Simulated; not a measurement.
# 4-layer In2S2 (AB) in a perpendicular field, part 2 of 2

Wanted: the out-of-plane response of the 4-layer In2S2 (AB). A positive field points along +c.

Plane-wave DFT, PBE-D3(BJ), built-in PAW (set soft_1); PAW set soft_1.

So far. Step 2 (Relaxing the slab): The lattice constant a goes from 3.900 to 3.880 Å.

### 3. Atoms held, field 0

A sawtooth potential applies the field, turning back in the middle of the vacuum. With the dipole correction the typed value is the field outside the slab. The induced dipole is small, so the SCF threshold is tight.

The cell differs from the one that the last finished run ended in (c 89.150 → 47.303 Å).

The input, input.yaml:

```yaml
crystal:
  lattice:
    - [3.8803594917, 0.0, 0.0]
    - [-1.9401797458, 3.3604898956, 0.0]
    - [0.0, 0.0, 47.3027370029]
  atoms:
    - { symbol: S, position: [0.3333333333, 0.6666666667, 0.1902638319] }
    - { symbol: In, position: [0.0, 0.0, 0.2154272781] }
    - { symbol: In, position: [0.0, 0.0, 0.2745768554] }
    - { symbol: S, position: [0.3333333333, 0.6666666667, 0.2995851654] }
    - { symbol: S, position: [0.6666666667, 0.3333333333, 0.3604711146] }
    - { symbol: In, position: [0.3333333333, 0.6666666667, 0.3854729515] }
    - { symbol: In, position: [0.3333333333, 0.6666666667, 0.444591776] }
    - { symbol: S, position: [0.6666666667, 0.3333333333, 0.4695937114] }
    - { symbol: S, position: [0.3333333333, 0.6666666667, 0.530439111] }
    - { symbol: In, position: [0.0, 0.0, 0.555429601] }
    - { symbol: In, position: [0.0, 0.0, 0.6145466525] }
    - { symbol: S, position: [0.3333333333, 0.6666666667, 0.6395361407] }
    - { symbol: S, position: [0.6666666667, 0.3333333333, 0.7004015995] }
    - { symbol: In, position: [0.3333333333, 0.6666666667, 0.7254226575] }
    - { symbol: In, position: [0.3333333333, 0.6666666667, 0.7845736591] }
    - { symbol: S, position: [0.6666666667, 0.3333333333, 0.8097361681] }
kpoints:
  mp_grid: { grid: [12, 12, 1] }
  band_path:
    path: [[0, 0, 0], [0.5, 0, 0], [0.33333333, 0.33333333, 0], [0, 0, 0]]
    npoints: 16
hamiltonian:
  xc: pbe
  dispersion: d3bj
  pseudopotentials: { kind: paw, paw: { folder: soft_1 } }
scf:
  occupations: { method: fermi_dirac, width: 0.02585 }
  convergence: { dr2_threshold: 1.0e-10 }
efield:
  axis: 3
  dipole_correction: true
  ramp_position: 0.97
  ramp_width: 0.06
  amplitude: 0
output:
  dos: { projected: true, e_range: [-6, 5] }
  write_potential: true
  write_density: true
  volumetric_format: npy
  elf: true
```

The run is started by

```
$ dft run input.yaml --threads 4 --pin off --max-ram 12288MiB --backend cpu --events-out ev --progress --plain --runs-dir out
```

Numbers of over 12 decimals in the logs are rounded to 6 here.

Output:

```text
[...]
Crystal: 16 atoms, lattice volume = 616.823 Å³
Basis set: ecut = 420 eV, 12159 PW (Γ)
Bands: 92, of which v1, the nominal top of the filled ones, is band 76 counted from 1 (75 counted from 0)
Symmetry: 6 space group operations
[...]
k-points: 19 of 144 (time reversal used)
[...]
SCF iter   1: F=—  HF=-52015.581888 eV  |F-HF|=—  |Δ(HF+E_count)|=         —  Δρ=3.17e-2  dr2=1.32e1  ethr=3.10e-3  p=0.000 e·Å  D=1.82e-10 V/Å  ΔV_dip=-0.00 eV  dr2_dipole=3.78e-6  V_vac-E_F(+/−)=5.89/5.89 eV  ⟨swp⟩=7.7  Hψ=8297  notcnv=0
efield: sawtooth ramp at fractional position 0.9700 (set: `efield.ramp_position`, or a place that a band, a saddle search or an elastic batch's reference lends), width 0.0600; the density the first Hamiltonian is built on has a dipole p = 0.000 e·Å; the dipole correction subtracts the counter field D = 1.82e-10 V/Å, which shifts the + side's vacuum level by -0.00 eV against the − side's; the planar-averaged density in the ramp window peaks in size at 4.8e-7 e/Å³
[...]
SCF iter   2: F=—  HF=-52012.444167 eV  |F-HF|=—  |Δ(HF+E_count)|=    3.14e0  Δρ=1.43e-2  dr2=1.19e0  ethr=3.10e-3  p=-0.001 e·Å  D=-3.56e-4 V/Å  ΔV_dip=0.02 eV  dr2_dipole=6.78e-7  V_vac-E_F(+/−)=5.88/5.86 eV  ⟨swp⟩=3.8  Hψ=4128  notcnv=0  defer=164
[...]
SCF iter  16: F=-52012.357902 eV  HF=-52012.357902 eV  |F-HF|=1.46e-11  |Δ(HF+E_count)|=  8.73e-11  Δρ=4.11e-8  dr2=1.41e-11  ethr=1.00e-12  p=-0.001 e·Å  D=-3.83e-4 V/Å  ΔV_dip=0.02 eV  dr2_dipole=3.09e-13  V_vac-E_F(+/−)=5.36/5.34 eV  ⟨swp⟩=12.9  Hψ=6668  notcnv=0
SCF 1 converged in 16 iterations: F = -52012.357902 eV  dr2 = 1.41e-11
[...]
NSCF: frozen V_eff on 49 k-points
efield: sawtooth ramp at fractional position 0.9700 (kept from the solve that this one continues, or follows in the run), width 0.0600; the density the first Hamiltonian is built on has a dipole p = -0.001 e·Å; the dipole correction subtracts the counter field D = -3.83e-4 V/Å, which shifts the + side's vacuum level by +0.02 eV against the − side's; the planar-averaged density in the ramp window peaks in size at 7.9e-7 e/Å³
[...]
SCF converged after 16 iterations
Free energy (F): -52012.357902 eV
[...]
Internal energy: -52012.357902 eV  (E = F + TS)
E sigma→0 (E₀):  -52012.357902 eV
Fermi energy:    2.977896 eV
Dipole field:    D = -0.000383 V/Å  (p = -0.001306 e·Å, saw-weighted, corrected)
Work function:   Φ+ = 5.3575 eV   Φ− = 5.3394 eV
Levels:          The Fermi level and band energies are counted from a zero that moves with the ramp; work functions are not
[...]
--- Band table (eV; the first three rows and the last of 19) ---
  k-point 0: bands = [... 72 lower, 1.3079, 1.6329, 2.0435, 2.4325, 3.4646, 3.7602, 4.0948, 4.3413, ... 12 higher]
  k-point 1: bands = [... 72 lower, 1.5291, 1.7905, 2.1315, 2.4392, 3.8460, 4.0537, 4.3171, 4.5224, ... 12 higher]
  k-point 2: bands = [... 72 lower, 1.6630, 1.8826, 2.1380, 2.3326, 4.4698, 4.5673, 4.7027, 4.8200, ... 12 higher]
  k-point 18: bands = [... 72 lower, 0.9886, 1.0089, 1.1116, 1.1905, 4.5659, 4.6362, 4.6412, 4.6669, ... 12 higher]
```

Run time: 54 s. Hardware: 4 threads of AMD EPYC 9R14 (Zen 4), shared host; peak memory 2.7 GiB; 3.5 min of CPU time.

This step gave:

```yaml
gap_on_the_k_mesh: 1.025 eV
dipole_along_the_normal: -0.001306 e·Å
gap_along_the_path: 1.022 eV
smallest_direct_gap_along_the_path: 1.032 eV
ionisation_energy_upper_face: 5.893 eV
electron_affinity_upper_face: 4.871 eV
gap_the_smaller_of_path_and_mesh: 1.022 eV
```

Running mean over a fixed 2.5 Å (it still follows the layers) of the planar mean; the ramp of the sawtooth is left out. The electron's electrostatic potential energy less the Fermi level by z:

```tsv
z (Å)	electron's electrostatic potential energy less the Fermi level (eV)
4	5.34
5	5.34
6	5.32
7	4.86
8	1.25
9	-3.91
10	-5.87
11	-2.79
12	-2.48
13	-5.47
14	-4.80
15	-0.0739
16	0.666
17	-3.76
18	-6.00
19	-2.91
20	-2.42
21	-5.34
22	-4.97
23	-0.247
24	0.743
25	-3.57
26	-6.10
27	-3.02
28	-2.40
29	-5.23
30	-5.15
31	-0.414
32	0.834
33	-3.36
34	-6.14
35	-3.11
36	-2.31
37	-5.02
38	-5.25
39	-0.301
40	4.19
41	5.30
42	5.35
43	5.36
```

The density of states has structure finer than the step of the table below, so its rows give means over 0.25 eV, whole bins alone (the curve runs from -6 to 2.46 eV). Peaks (eV: height): -3.900: 18.0, -3.300: 23.6, -2.970: 24.2, -2.660: 24.2, -2.440: 26.4, 1.690: 18.7, 2.020: 18.1.

The density of states by energy, zero at the Fermi level of the run, which the smearing sets inside the gap; means over each step:

```tsv
energy (eV)	density of states (states/eV a cell)
-5.75	9.84
-5.50	4.24
-5.25	2.97
-5.00	2.52
-4.75	2.26
-4.50	2.77
-4.25	5.74
-4.00	11.9
-3.75	12.2
-3.50	9.53
-3.25	14.8
-3.00	17.7
-2.75	19.0
-2.50	20.7
-2.25	13.4
-2.00	8.03
-1.75	10.9
-1.50	6.63
-1.25	7.91
-1.00	4.01
-0.75	2.19
-0.50	1.01
-0.25	0
0.00	0
0.25	0
0.50	0.0222
0.75	0.167
1.00	0.390
1.25	2.22
1.50	6.26
1.75	15.3
2.00	16.0
2.25	11.7
```

Projected DOS per atom over height of the atomic layer and energy from the Fermi level. Layers: S In In S S In In S S In In S S In In S from below.

Ten even steps from '_' (0.00 states/eV) to '@' (2.48 states/eV), each cell a mean:
```
::----::::----::::----::::----::
--====----====--::====::--====--
..........::::....::::..........
________________________________
________________________________
________________________________
________________________________
________________________________
________________________________
::....::::..__::::....::::....::
::....::::....::::....::::....::
--....----....----....----....==
**__..####....####....####..__**
@@::..####....####....####..::@@
**::..****....****....**++..::**
--....----....----....----....--
--..::====::::====::::==++::..--
..____....____..::____....____..
________________________________
________________________________
..____....____....____....____..
::::..::::....::::....::::....::
```
Columns: height of the atomic layer (Å) from 9 to 38.3 (not evenly spaced); rows upwards: energy from the Fermi level (eV) from -5.96 to 2.41.

Electronic bands along the path, in eV, zero at the Fermi level of the run, which the smearing sets inside the gap:

```tsv
point	band 73	band 74	band 75	band 76	band 77	band 78	band 79	band 80
Γ	-1.67	-1.34	-0.93	-0.55	0.49	0.78	1.12	1.36
halfway	-1.26	-1.13	-1.00	-0.92	1.78	1.84	1.93	2.01
M	-1.96	-1.88	-1.80	-1.75	1.15	1.19	1.32	1.45
halfway	-1.85	-1.83	-1.81	-1.79	1.60	1.67	1.70	1.71
K	-1.99	-1.97	-1.87	-1.79	1.59	1.66	1.66	1.69
halfway	-1.22	-1.15	-1.08	-1.05	2.10	2.15	2.21	2.25
Γ	-1.67	-1.34	-0.93	-0.55	0.49	0.78	1.12	1.36
```

ELF in the ca plane at fractional y = 0.667, with atoms of S and In within 0.2 Å of it. It is the smooth field of the valence electrons, not physical close to the nuclei.

Values, 6 rows by 16 columns, each cell a mean:
```
0.00 0.00 0.00 0.00 0.00 0.01 0.06 0.17 0.20 0.31 0.39 0.22 0.19 0.07 0.30 0.69
0.00 0.00 0.00 0.00 0.00 0.02 0.16 0.32 0.23 0.29 0.36 0.22 0.31 0.17 0.25 0.63
0.00 0.00 0.00 0.00 0.01 0.19 0.67 0.80 0.58 0.17 0.14 0.38 0.78 0.69 0.11 0.28
0.00 0.00 0.00 0.00 0.03 0.35 0.86 0.39 0.67 0.15 0.05 0.54 0.38 0.81 0.20 0.15
0.00 0.00 0.00 0.00 0.02 0.32 0.83 0.57 0.68 0.15 0.06 0.51 0.55 0.82 0.16 0.15
0.00 0.00 0.00 0.00 0.01 0.12 0.54 0.73 0.46 0.20 0.20 0.31 0.69 0.55 0.12 0.39
```
Columns run along c (16.0 Å, from fractional 0.03 to 0.37 of the cell), rows up along a (3.9 Å). Atoms in or near the plane, at fractional coordinates: S at (0.19, 0.33), S at (0.30, 0.33).

Valence density in the ca plane at fractional y = 0.667, with atoms of S and In within 0.2 Å of it. It is the smooth field of the valence electrons, not physical close to the nuclei.

Ten even steps from '0' (0.0 e/Å³) to '9' (1.1 e/Å³), each cell a mean:
```
00000000000000000000011221100112211000000122
00000000000000000000001221100112210000000122
00000000000000000000111111000011111100000122
00000000000000000001232210000001223210000012
00000000000000000025776310000001367752000012
00000000000000000149888410000001488894100013
00000000000000000159448510000001584495100015
00000000000000000148888410000001488884100013
00000000000000000024675310000001357642000012
00000000000000000001222211000011222210000112
```
Columns run along c (16.0 Å, from fractional 0.03 to 0.37 of the cell), rows up along a (3.9 Å). Atoms in or near the plane, at fractional coordinates: S at (0.19, 0.33), S at (0.30, 0.33).

Electrostatic potential energy in the ca plane at fractional y = 0.667, with atoms of S and In within 0.2 Å of it. With pseudopotentials it is smooth inside the atoms' cores, unlike the true potential.

Ten even steps from '0' (-33 eV) to '9' (8 eV), each cell a mean:
```
99999999999999999999988777899887788999999988
99999999999999999999988767899876788999999888
99999999999999999999988778899887788999999988
99999999999999999999888888999988888899999998
99999999999999999986336899999999863368999987
99999999999999999971001799999999710017999985
99999999999999999960000699999999600006999984
99999999999999999972002799999999720027999985
99999999999999999997447889999998864478999987
99999999999999999999888888899988888899999998
```
Columns run along c (16.0 Å, from fractional 0.03 to 0.37 of the cell; values clipped at the 3rd and 97th percentile), rows up along a (3.9 Å). Atoms in or near the plane, at fractional coordinates: S at (0.19, 0.33), S at (0.30, 0.33).

The gap is 1.02 eV, with the valence edge 5.89 eV and the conduction edge 4.87 eV under the upper vacuum level.

### 4. Atoms held, field 0.1 V/Å

Changes to input.yaml since step 3:

```diff
@@ -39,5 +39,4 @@
   ramp_width: 0.06
-  amplitude: 0
+  amplitude: 0.1
 output:
-  dos: { projected: true, e_range: [-6, 5] }
   write_potential: true
@@ -45,2 +44 @@
   volumetric_format: npy
-  elf: true
```

Output:

```text
[...]
Crystal: 16 atoms, lattice volume = 616.823 Å³
Basis set: ecut = 420 eV, 12159 PW (Γ)
Bands: 92, of which v1, the nominal top of the filled ones, is band 76 counted from 1 (75 counted from 0)
Symmetry: 6 space group operations
[...]
k-points: 19 of 144 (time reversal used)
[...]
k-point 0: bands = [... 72 lower, 1.4346, 1.6249, 2.0554, 2.4553, 3.4263, 3.7537, 4.1127, 4.3684, ... 12 higher]
  k-point 1: bands = [... 72 lower, 1.4930, 1.7914, 2.1418, 2.4677, 3.7919, 4.0511, 4.3371, 4.5581, ... 12 higher]
  k-point 2: bands = [... 72 lower, 1.6148, 1.8841, 2.1433, 2.3758, 4.3827, 4.5613, 4.7236, 4.8904, ... 12 higher]
  k-point 18: bands = [... 72 lower, 0.8361, 1.0453, 1.1228, 1.2870, 4.4808, 4.5183, 4.7113, 4.7926, ... 12 higher]
[key lines of the parts left out:]
SCF converged after 17 iterations
Free energy (F): -52012.367678 eV
Fermi energy:    2.973341 eV
Dipole field:    D = 0.057744 V/Å  (p = 0.196837 e·Å, saw-weighted, corrected)
```

It took 55 s on 4 threads; peak memory 2.3 GiB; 3.6 min of CPU time.

The dipole is 0.197 e·Å, 0.198 e·Å from its value without field, and the gap 0.957 eV.

### 5. Atoms held, field -0.1 V/Å

Changes to input.yaml since step 4:

```diff
@@ -39,3 +39,3 @@
   ramp_width: 0.06
-  amplitude: 0.1
+  amplitude: -0.1
 output:
```

Output:

```text
[...]
Crystal: 16 atoms, lattice volume = 616.823 Å³
Basis set: ecut = 420 eV, 12159 PW (Γ)
Bands: 92, of which v1, the nominal top of the filled ones, is band 76 counted from 1 (75 counted from 0)
Symmetry: 6 space group operations
[...]
k-points: 19 of 144 (time reversal used)
[...]
k-point 0: bands = [... 72 lower, 1.4183, 1.6461, 2.0329, 2.4575, 3.4287, 3.7800, 4.0744, 4.3780, ... 12 higher]
  k-point 1: bands = [... 72 lower, 1.4944, 1.8030, 2.1243, 2.4695, 3.7956, 4.0762, 4.3011, 4.5653, ... 12 higher]
  k-point 2: bands = [... 72 lower, 1.6184, 1.8904, 2.1326, 2.3750, 4.3918, 4.5718, 4.7088, 4.8859, ... 12 higher]
  k-point 18: bands = [... 72 lower, 0.9318, 0.9565, 1.1809, 1.2434, 4.4503, 4.5964, 4.6382, 4.8258, ... 12 higher]
[key lines of the parts left out:]
SCF converged after 17 iterations
Free energy (F): -52012.367939 eV
Fermi energy:    2.975312 eV
Dipole field:    D = -0.058509 V/Å  (p = -0.199444 e·Å, saw-weighted, corrected)
```

It took 55 s on 4 threads; peak memory 2.4 GiB.

The dipole is -0.199 e·Å, -0.198 e·Å from its value without field, and the gap 0.957 eV.

### 6. Single point, field 0.2 V/Å

Changes to input.yaml since step 5:

```diff
@@ -39,3 +39,3 @@
   ramp_width: 0.06
-  amplitude: -0.1
+  amplitude: 0.2
 output:
```

Output:

```text
[...]
Crystal: 16 atoms, lattice volume = 616.823 Å³
Basis set: ecut = 420 eV, 12159 PW (Γ)
Bands: 92, of which v1, the nominal top of the filled ones, is band 76 counted from 1 (75 counted from 0)
Symmetry: 6 space group operations
[...]
k-points: 19 of 144 (time reversal used)
[...]
k-point 0: bands = [... 72 lower, 1.6192, 1.6202, 2.0659, 2.5206, 3.3326, 3.7544, 4.1231, 4.4521, ... 12 higher]
  k-point 1: bands = [... 72 lower, 1.5465, 1.7943, 2.1560, 2.5459, 3.6733, 4.0498, 4.3540, 4.6584, ... 12 higher]
  k-point 2: bands = [... 72 lower, 1.5082, 1.8745, 2.1611, 2.4783, 4.2333, 4.5320, 4.7570, 5.0303, ... 12 higher]
  k-point 18: bands = [... 72 lower, 0.8894, 1.0734, 1.1004, 1.4478, 4.3101, 4.4591, 4.7653, 4.9532, ... 12 higher]
[key lines of the parts left out:]
SCF converged after 18 iterations
Free energy (F): -52012.397280 eV
Fermi energy:    2.966850 eV
Dipole field:    D = 0.115955 V/Å  (p = 0.395265 e·Å, saw-weighted, corrected)
```

Wall time 56 s (4 threads); peak memory 2.4 GiB; 3.7 min of CPU time.

The dipole is 0.395 e·Å, 0.397 e·Å from its value without field, and the gap 0.787 eV.

### 7. Single point, field 0.3 V/Å

Changes to input.yaml since step 6:

```diff
@@ -39,3 +39,3 @@
   ramp_width: 0.06
-  amplitude: 0.2
+  amplitude: 0.3
 output:
```

Output:

```text
[...]
Crystal: 16 atoms, lattice volume = 616.823 Å³
Basis set: ecut = 420 eV, 12159 PW (Γ)
Bands: 92, of which v1, the nominal top of the filled ones, is band 76 counted from 1 (75 counted from 0)
Symmetry: 6 space group operations
[...]
k-points: 19 of 144 (time reversal used)
[...]
k-point 0: bands = [... 72 lower, 1.8009, 1.8009, 2.0803, 2.6109, 3.2163, 3.7436, 4.1412, 4.5639, ... 12 higher]
  k-point 1: bands = [... 72 lower, 1.7275, 1.7843, 2.1818, 2.6517, 3.5350, 4.0276, 4.3830, 4.7851, ... 12 higher]
  k-point 2: bands = [... 72 lower, 1.5385, 1.8446, 2.1977, 2.6049, 4.0752, 4.4846, 4.8019, 5.1820, ... 12 higher]
  k-point 18: bands = [... 72 lower, 1.0279, 1.0625, 1.1530, 1.6066, 4.1430, 4.3973, 4.8166, 4.9467, ... 12 higher]
[key lines of the parts left out:]
SCF converged after 22 iterations
Free energy (F): -52012.446755 eV
Fermi energy:    2.963986 eV
Dipole field:    D = 0.174378 V/Å  (p = 0.594418 e·Å, saw-weighted, corrected)
```

It took 59 s on 4 threads; peak memory 2.4 GiB; 3.9 min of CPU time.

The dipole is 0.594 e·Å, 0.596 e·Å from its value without field, and the gap 0.563 eV.

### 8. Response, atoms held

This step: plane-wave DFT, PBE-D3(BJ), built-in PAW (set soft_1); response to a field along the normal, atoms held; PAW set soft_1.

The dipoles give the slope, and the difference of two potentials shows where the field is screened.

This step gave:

```yaml
equivalent_conductor_thickness_p_eps_0ae: 27.50 Å
distance_between_the_outer_atoms: 29.30 Å
```

The dipole of the cell by applied field:

```tsv
applied field (V/Å)	dipole of the cell (e·Å)
-0.100	-0.199
0.000	-0.00131
0.100	0.197
0.200	0.395
0.300	0.594
```

Local field over the applied field, running mean. From the potentials at -0.1 and 0.1 V/Å; running mean over 2.8 Å. The local field over applied field by z:

```tsv
z (Å)	local field over applied field
5	0.996
6	0.968
7	0.816
8	0.512
9	0.213
10	0.0861
11	0.0804
12	0.0864
13	0.0750
14	0.141
15	0.260
16	0.273
17	0.167
18	0.0789
19	0.0730
20	0.0817
21	0.0697
22	0.133
23	0.252
24	0.271
25	0.170
26	0.0805
27	0.0716
28	0.0821
29	0.0691
30	0.131
31	0.253
32	0.275
33	0.178
34	0.0847
35	0.0758
36	0.0913
37	0.0754
38	0.154
39	0.413
40	0.732
41	0.942
42	0.993
```

The induced electron density oscillates, so the rows of the table below give means over windows of 1 Å about each position, cut where the curve ends. Its maxima inside the range that stand out by 2 % of the span (Å: e/Å³ per V/Å): 8.1: 0.00357, 11.1: 8.9e-4, 12.9: 9.6e-4, 16.3: 0.00225, 19.2: 7.9e-4, 21.0: 9.5e-4, 24.4: 0.00218, 27.2: 8.1e-4, 29.0: 9.4e-4, 32.4: 0.00226, 35.2: 8.2e-4, 37.1: 0.00108. Its minima: 10.2: -0.00107, 12.1: -8.2e-4, 14.9: -0.00225, 18.3: -9.5e-4, 20.0: -7.0e-4, 22.9: -0.00219, 26.3: -9.4e-4, 28.1: -8.0e-4, 31.0: -0.00224, 34.4: -9.6e-4, 36.2: -8.9e-4, 39.2: -0.00357.

Electrons, planar mean, per unit field. The induced electron density by z; means over each step:

```tsv
z (Å)	induced electron density (e/Å³ per V/Å)
5	1.5e-5
6	1.4e-4
7	0.00103
8	0.00302
9	0.00110
10	-4.8e-4
11	4.0e-4
12	-4.2e-4
13	5.3e-4
14	-6.4e-4
15	-0.00171
16	0.00135
17	9.4e-4
18	-3.7e-4
19	3.1e-4
20	-3.9e-4
21	5.3e-4
22	-6.1e-4
23	-0.00171
24	0.00123
25	9.9e-4
26	-3.1e-4
27	2.6e-4
28	-3.9e-4
29	5.2e-4
30	-5.5e-4
31	-0.00175
32	0.00113
33	0.00107
34	-2.9e-4
35	2.2e-4
36	-3.8e-4
37	5.8e-4
38	-6.4e-4
39	-0.00277
40	-0.00168
41	-2.7e-4
42	-3.0e-5
```

The smaller of the gaps on the path and on the k-mesh, counted as 0 under 0.03 eV. The gap by applied field:

```tsv
applied field (V/Å)	gap (eV)
-0.100	0.957
0.000	1.02
0.100	0.957
0.200	0.787
0.300	0.563
```

By hand: between -0.1 and 0.1 V/Å the dipole changes by 0.3963 e·Å, a slope of 1.981 e·Å²/V. A perfect conductor of thickness t has p = ε₀AEt, so t = 180.95 × 1.981 / 13.040 = 27.50 Å (e/ε₀ = 180.95 V·Å, A in Å²).

The induced dipole is that of a conductor 27.50 Å thick.

### 9. What came out

```
gap without field                          : 1.02 eV
ionisation energy, upper face              : 5.89 eV
electron affinity, upper face              : 4.87 eV
equivalent conductor thickness, atoms held : 27.5 Å
```

What this shows: The induced dipole equals that of a perfect conductor 27.50 Å thick, while the outer atoms lie 29.30 Å apart; an out-of-plane ε follows only once a thickness t is chosen, by 1 − 1/ε = 27.50 Å / t. The gap goes from 1.02 eV to 0.56 eV at 0.3 V/Å. With the field reversed the gap is 0.96 eV at -0.1 V/Å. Semilocal functionals give gaps that are too small, and excitons are not included. Spin-orbit coupling is left out, which matters for the bands of elements this heavy.

[Logs are printed without paths, hosts, clocks, repeated set-up lines and the standing remarks that a program may print on its own settings, such as how far it seeks lower states.]

[Hosts, paths, dates, database ids (printed as entryN), source tags and the programs' standing remarks are cut or masked in the printed files.]

[Maps of the electrostatic potential energy from the program leave out the sawtooth potential of an applied field or a dipole correction, so their vacuum need not be flat; planar profiles and work functions include it.]

[The density of states shown here was stored with 400 of the rows of the run's finer table, so its peaks can read low, often by over a quarter, or be missed, and its means over a window can be off by a tenth or more.]
